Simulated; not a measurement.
Rows from a G0W0 calculation on InAs (honeycomb monolayer) (G0W0 on PBE, plane waves, PAW; PAW set soft_1; 6×6×1 mesh, 128 empty bands, screening to 27 eV, PAW set soft_1 files), in eV. Spin-orbit coupling is left out.

| row | Σx | Σc | Vxc | Z |
| --- | --- | --- | --- | --- |
| A | -9.74 | -2.56 | -12.86 | 0.65 |
| B | -3.70 | -2.55 | -6.49 | 0.67 |
| C | -16.03 | 1.63 | -14.46 | 0.64 |

Which rows are filled states and which are empty ones, and how can one tell?

Filled: C. Empty: A and B. The sign of Σc tells: for a filled state bare exchange, which holds its interaction with itself, lies below Vxc (Σx − Vxc is -1.6 eV or lower here) and screening gives part back as a positive Σc. For an empty state Σx lies above Vxc (+2.8 eV or more) and the Coulomb hole leaves Σc negative.

Cost of the run (G0W0, PBE, InAs, 2 atoms, k-mesh 6×6×1, cutoff 420 eV, 128 empty bands, screening cutoff 27 eV, contour deformation): 41 s of wall time on 4 threads of Arm Neoverse V1, shared host.

[Runs of the session that timed out or met a known fault of the program may be left out.]

[Cells called generated may have been cut or substituted from an entry of the Crystallography Open Database or the Materials Project.]

[Hosts, paths, dates, database ids (printed as entryN), source tags and the programs' standing remarks are cut or masked in the printed files.]
